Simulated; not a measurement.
Entries from a set of simulations; values are calculated unless marked as measured.

**4-layer alpha-Al2Se3 ferroelectric layer (AB) in a perpendicular field**

The cell holds 20 atoms: 12 Se and 8 Al. Cell: a = 3.738 Å, b = 3.738 Å, c = 52.445 Å, α = 90.0°, β = 90.0°, γ = 120.0°. Regions: layer 1: alpha-Al2Se3 ferroelectric layer, 5 atoms (3 Se and 2 Al); layer 2: alpha-Al2Se3 ferroelectric layer, 5 atoms (3 Se and 2 Al); layer 3: alpha-Al2Se3 ferroelectric layer, 5 atoms (3 Se and 2 Al); layer 4: alpha-Al2Se3 ferroelectric layer, 5 atoms (3 Se and 2 Al). Vacuum lies along c.

```
method                                     : plane-wave DFT, PBE-D3(BJ), built-in PAW (and 1 further level or step)
program                                    : unnamed code
settings of one run                        : cutoff 420 eV, 12×12×1 k-mesh, Fermi-Dirac occupations, smearing width 0.02585 eV, 4 layers, stack 4-layer alpha-Al2Se3 ferroelectric layer (AB), PAW set soft 2
cost                                       : 6 runs, 48 min in all on 4 threads of Arm Neoverse V1, shared host (the runs of this entry)
notes                                      : The program’s warnings: vacuum below Fermi and xc potential rough in thin density. There is no gap over 0.03 eV, with or without the field. Spin-orbit coupling is left out.
gap without field                          : none
work function, upper face                  : 6.40 eV
step between the vacuum levels             : 3.39 eV
equivalent conductor thickness, atoms held : 36.5 Å
```

The induced dipole equals that of a perfect conductor 36.48 Å thick, while the outer atoms lie 34.44 Å apart. The two faces differ: the vacuum level above lies 3.39 eV higher than the one below.

[Logs are printed without paths, hosts, clocks, repeated set-up lines and the standing remarks that a program may print on its own settings, such as how far it seeks lower states.]

[Hosts, paths, dates, database ids (printed as entryN), source tags and the programs' standing remarks are cut or masked in the printed files.]

[Maps of the electrostatic potential energy from the program leave out the sawtooth potential of an applied field or a dipole correction, so their vacuum need not be flat; planar profiles and work functions include it.]
